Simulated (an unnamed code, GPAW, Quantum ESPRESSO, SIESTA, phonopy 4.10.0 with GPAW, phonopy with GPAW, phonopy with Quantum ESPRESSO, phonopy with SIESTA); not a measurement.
# RbBiS3 (Pm-3m): zone-centre modes from displaced atoms, part 3 of 3

Aim: the zone-centre modes of RbBiS3 (Pm-3m) from the forces on displaced atoms, in more than one program.

Quantum ESPRESSO 7.5; DFT PBE, scalar-relativistic, plane waves, JTH PAW pseudopotentials (first level; the others are named where they enter).

So far, highest optical zone-centre mode (no LO-TO term) (cm⁻¹): step 5 (force constants by phonopy, Quantum ESPRESSO PBE (own cell)) 158; step 8 (from forces to phonons, GPAW PBE (own cell)) 162.

The structure was built from a prototype and need not be the compound's stable phase.

**11. Force constants by phonopy, GPAW PBE szp(dzp)**

Level of this step: DFT PBE, scalar-relativistic, numerical atomic orbitals (szp(dzp)), GPAW PAW setups (phonopy 4.10.0 with GPAW).

File phonons.py:

```python
import numpy as np
import phonopy

ph = phonopy.load('phonopy_disp.yaml', produce_fc=False, is_nac=False)
f = np.load('forces.npy')
ph.forces = f - f.mean(axis=1, keepdims=True)
ph.produce_force_constants()
ph.symmetrize_force_constants()
ph.run_qpoints([[0, 0, 0]])
print('THz', np.round(ph.qpoints.frequencies[0], 3))
ph.set_irreps([0, 0, 0], degeneracy_tolerance=0.05)
ph.show_irreps()
```

Launch:

```sh
> python phonons.py
```

Output:

```text
THz [-0.    -0.     0.     0.966  0.966  0.966  2.918  2.918  2.918  4.864
  4.864  4.864  7.48   7.48   7.48 ]

-------------------------------
  Irreducible representations
-------------------------------
q-point: [0. 0. 0.]
Point group: m-3m
Point group at q-point: m-3m

Original rotation matrices:

     1         2         3         4         5         6
 --------  --------  --------  --------  --------  --------
  1  0  0  -1  0  0   0 -1  0   0  1  0  -1  0  0   1  0  0
  0  1  0   0 -1  0   1  0  0  -1  0  0   0 -1  0   0  1  0
  0  0  1   0  0 -1   0  0  1   0  0 -1   0  0  1   0  0 -1

     7         8         9        10        11        12
 --------  --------  --------  --------  --------  --------
[...]
13        14        15        16        17        18
 --------  --------  --------  --------  --------  --------
[...]
37        38        39        40        41        42
[...]
43        44        45        46        47        48
[...]
Transformation matrix:

 1.000  0.000  0.000
 0.000  1.000  0.000
[...]
C2        sgd       C3        S6        C4        S4
[...]
C3        S6        C2        sgd       C3        S6
[...]
C4        S4        C3        S6        C4        S4
[...]
C3        S6        C2        sgd       C3        S6
 --------  --------  --------  --------  --------  --------
[...]
C2        sgd       C3        S6        C4        S4
 --------  --------  --------  --------  --------  --------
[...]
0  0 -1   0  0  1   0  0 -1   0  0  1   0  0 -1   0  0  1
  0 -1  0   0  1  0  -1  0  0   1  0  0   0  1  0   0 -1  0

Character table:

  1 (  -0.000): T1u
    ( 3,   0.0) ( 3, 180.0) ( 1,   0.0) ( 1, 180.0) ( 1, 180.0) ( 1,   0.0)
    ( 1,   0.0) ( 1, 180.0) ( 1, 180.0) ( 1,   0.0) ( 1, 180.0) ( 1,   0.0)
    ( 1, 180.0) ( 1,   0.0) ( 1, 180.0) ( 1,   0.0) ( 0,   0.0) ( 0,   0.0)
[...]
4 (   0.966): T1u
[...]
7 (   2.918): T1u
[...]
10 (   4.864): T2u
[...]
13 (   7.480): T1u
[...]
( 0,   0.0) ( 0,   0.0) ( 1, 180.0) ( 1,   0.0) ( 0,   0.0) ( 0,   0.0)
    ( 1, 180.0) ( 1,   0.0) ( 0,   0.0) ( 0,   0.0) ( 1,   0.0) ( 1, 180.0)
```

Numbers from this step:

```yaml
highest_optical_zone_centre_mode_no_lo_to_term: 249.5 cm⁻¹
lowest_optical_zone_centre_mode: 32.22 cm⁻¹
```

No LO-TO term; unit eigenvectors of the mass-weighted matrix. The modes at Γ (shares of kinetic energy by element, %):

```
mode  frequency (cm⁻¹)  symmetry  Rb %  Bi %  S %
   1               0.0       T1u    22    53   25
   2               0.0       T1u    22    53   25
   3               0.0       T1u    22    53   25
   4              32.2       T1u    37    42   22
   5              32.2       T1u    37    42   22
   6              32.2       T1u    37    42   22
   7              97.3       T1u    41     0   58
   8              97.3       T1u    41     0   58
   9              97.3       T1u    41     0   58
  10             162.2       T2u     0     0  100
  11             162.2       T2u     0     0  100
  12             162.2       T2u     0     0  100
  13             249.5       T1u     0     4   96
  14             249.5       T1u     0     4   96
  15             249.5       T1u     0     4   96
```

Displacements in mode 6 (32.2 cm⁻¹), the largest set to 1:
```
Rb1  0.00 -1.00 -0.59
Bi2  0.00  0.68  0.40
S3   0.00 -0.88 -0.01
S4   0.00 -0.01 -0.52
S5   0.00 -0.88 -0.52
```

Displacements in mode 10 (162.2 cm⁻¹), the largest set to 1:
```
Rb1  0.00  0.00  0.00
Bi2  0.00  0.00  0.00
S3  -0.20 -1.00  0.00
S4   0.20  0.00 -0.31
S5   0.00  1.00  0.31
```

The highest optical mode goes from 158 cm⁻¹ in the first level to 250 cm⁻¹ in the same cell. The imaginary modes of the first level are gone.

**12. Side by side: Quantum ESPRESSO PBE JTH PAW 40 (own cell) and GPAW PBE szp(dzp)**

Worked out from the results:

- root-mean-square difference: 127.4 cm⁻¹
- largest difference: 215.4 cm⁻¹

Optical modes, paired by symmetry label. Frequencies side by side, by row:

```
q (reciprocal lattice)  mode  Quantum ESPRESSO PBE JTH PAW 40 (own cell) (cm⁻¹)  GPAW PBE szp(dzp) (cm⁻¹)
                 0 0 0     1                                             -57.61                     32.22
                 0 0 0     2                                             -57.61                     32.22
                 0 0 0     3                                             -57.61                     32.22
                 0 0 0     4                                             -53.18                     162.2
                 0 0 0     5                                             -53.18                     162.2
                 0 0 0     6                                             -53.18                     162.2
                 0 0 0    10                                              51.29                     97.32
                 0 0 0    11                                              51.29                     97.32
                 0 0 0    12                                              51.29                     97.32
                 0 0 0    13                                              158.1                     249.5
                 0 0 0    14                                              158.1                     249.5
                 0 0 0    15                                              158.1                     249.5
```

The largest difference on the solved modes is 215.4 cm⁻¹, 136 % of the first level's highest frequency, on a mode that goes from 53i to 162 cm⁻¹.

**13. The ladder**

Results are set side by side.

Optical modes at the zone centre, no LO-TO term. Levels:

```
                                     level  volume (Å³/atom)  highest (cm⁻¹)  median (cm⁻¹)  lowest optical (cm⁻¹)  imaginary modes
Quantum ESPRESSO PBE JTH PAW 40 (own cell)             30.65           158.1           -0.9                  -57.6                6
                   GPAW PBE 500 (own cell)             30.54           161.8            4.3                  -56.1                6
                         GPAW PBE szp(dzp)             30.65           249.5          129.8                   32.2                0
```

The highest mode spans 158.1 to 249.5 cm⁻¹ over the rows.

**14. Results**

| Property | Result |
| --- | --- |
| space group after relaxation | Pm-3m |
| highest and lowest optical mode, Quantum ESPRESSO PBE JTH PAW 40 (own cell) | 158 and -58 cm⁻¹ |
| highest and lowest optical mode, GPAW PBE 500 (own cell) | 162 and -56 cm⁻¹ |
| highest and lowest optical mode, GPAW PBE szp(dzp) | 250 and 32 cm⁻¹ |
| highest optical zone-centre mode (no LO-TO term) (first level) | 158.1 cm⁻¹ |

In words: With Quantum ESPRESSO PBE the optical modes of RbBiS3 at the zone centre run from 58i to 158 cm⁻¹, so the structure is a saddle point at this level. In the first level's cell, GPAW PBE szp(dzp) misses Quantum ESPRESSO PBE JTH PAW 40 by 81 % of its highest frequency (root mean square). Each in its own relaxed cell, GPAW PBE 500 misses Quantum ESPRESSO PBE JTH PAW 40 by 3.7 % of its highest frequency (root mean square). GPAW PBE 500 (own cell) and GPAW PBE szp(dzp) stand 77 % apart by the same measure. Imaginary modes count as negative numbers here; near zero a small change of the force constants moves a frequency far, so these shares overstate differences in soft modes and another measure could rank the levels otherwise. The forces of GPAW PBE szp(dzp) don't sum to zero, a ripple of the grid, which takes part in the differences above. Run on this crystal but set aside and not shown: SIESTA PBE DZP (a faulty published potential; it missed the first level by 4.3 % in the root mean square). Only Quantum ESPRESSO PBE JTH PAW 40 (own cell) and GPAW PBE 500 (own cell) have imaginary modes at the zone centre. Left out of this account: PBE with numerical atomic orbitals (DZP), PseudoDojo NC converted to PSML, since a potential file or the pair correction is known to be faulty here. What is said of the levels holds for those shown. These are harmonic frequencies at zero temperature: anharmonic shifts and linewidths and thermal expansion are left out. Spin-orbit coupling is left out, which can matter for the heavy elements here. The functional closes or nearly closes the gap here, so the crystal was run with smearing as for a metal, whatever it is in nature. The structure is a hypothetical one, built on a prototype. The electrons are smeared by 0.1 eV in the forces, which acts like an electron temperature; in a metal or semimetal, modes can move by several per cent with it and with the k mesh.

Wall times in the study that this comes from, which may hold more runs than are used here (PBE, RbBiS3, 5 atoms), on shared hosts:

| program | run | k-mesh | cutoff | basis | supercell | hardware | wall time |
| --- | --- | --- | --- | --- | --- | --- | --- |
| unnamed code | SCF | 4×4×4 | 420 eV | – | – | 4 threads of Arm Neoverse V1 | 0.82 s |

[Host names and launcher messages were left out of these logs when they were recorded.]

[Logs are printed without paths, hosts, clocks, repeated set-up lines and the standing remarks that a program may print on its own settings, such as how far it seeks lower states.]

[Hosts, paths, dates, database ids (printed as entryN), source tags and the programs' standing remarks are cut or masked in the printed files.]
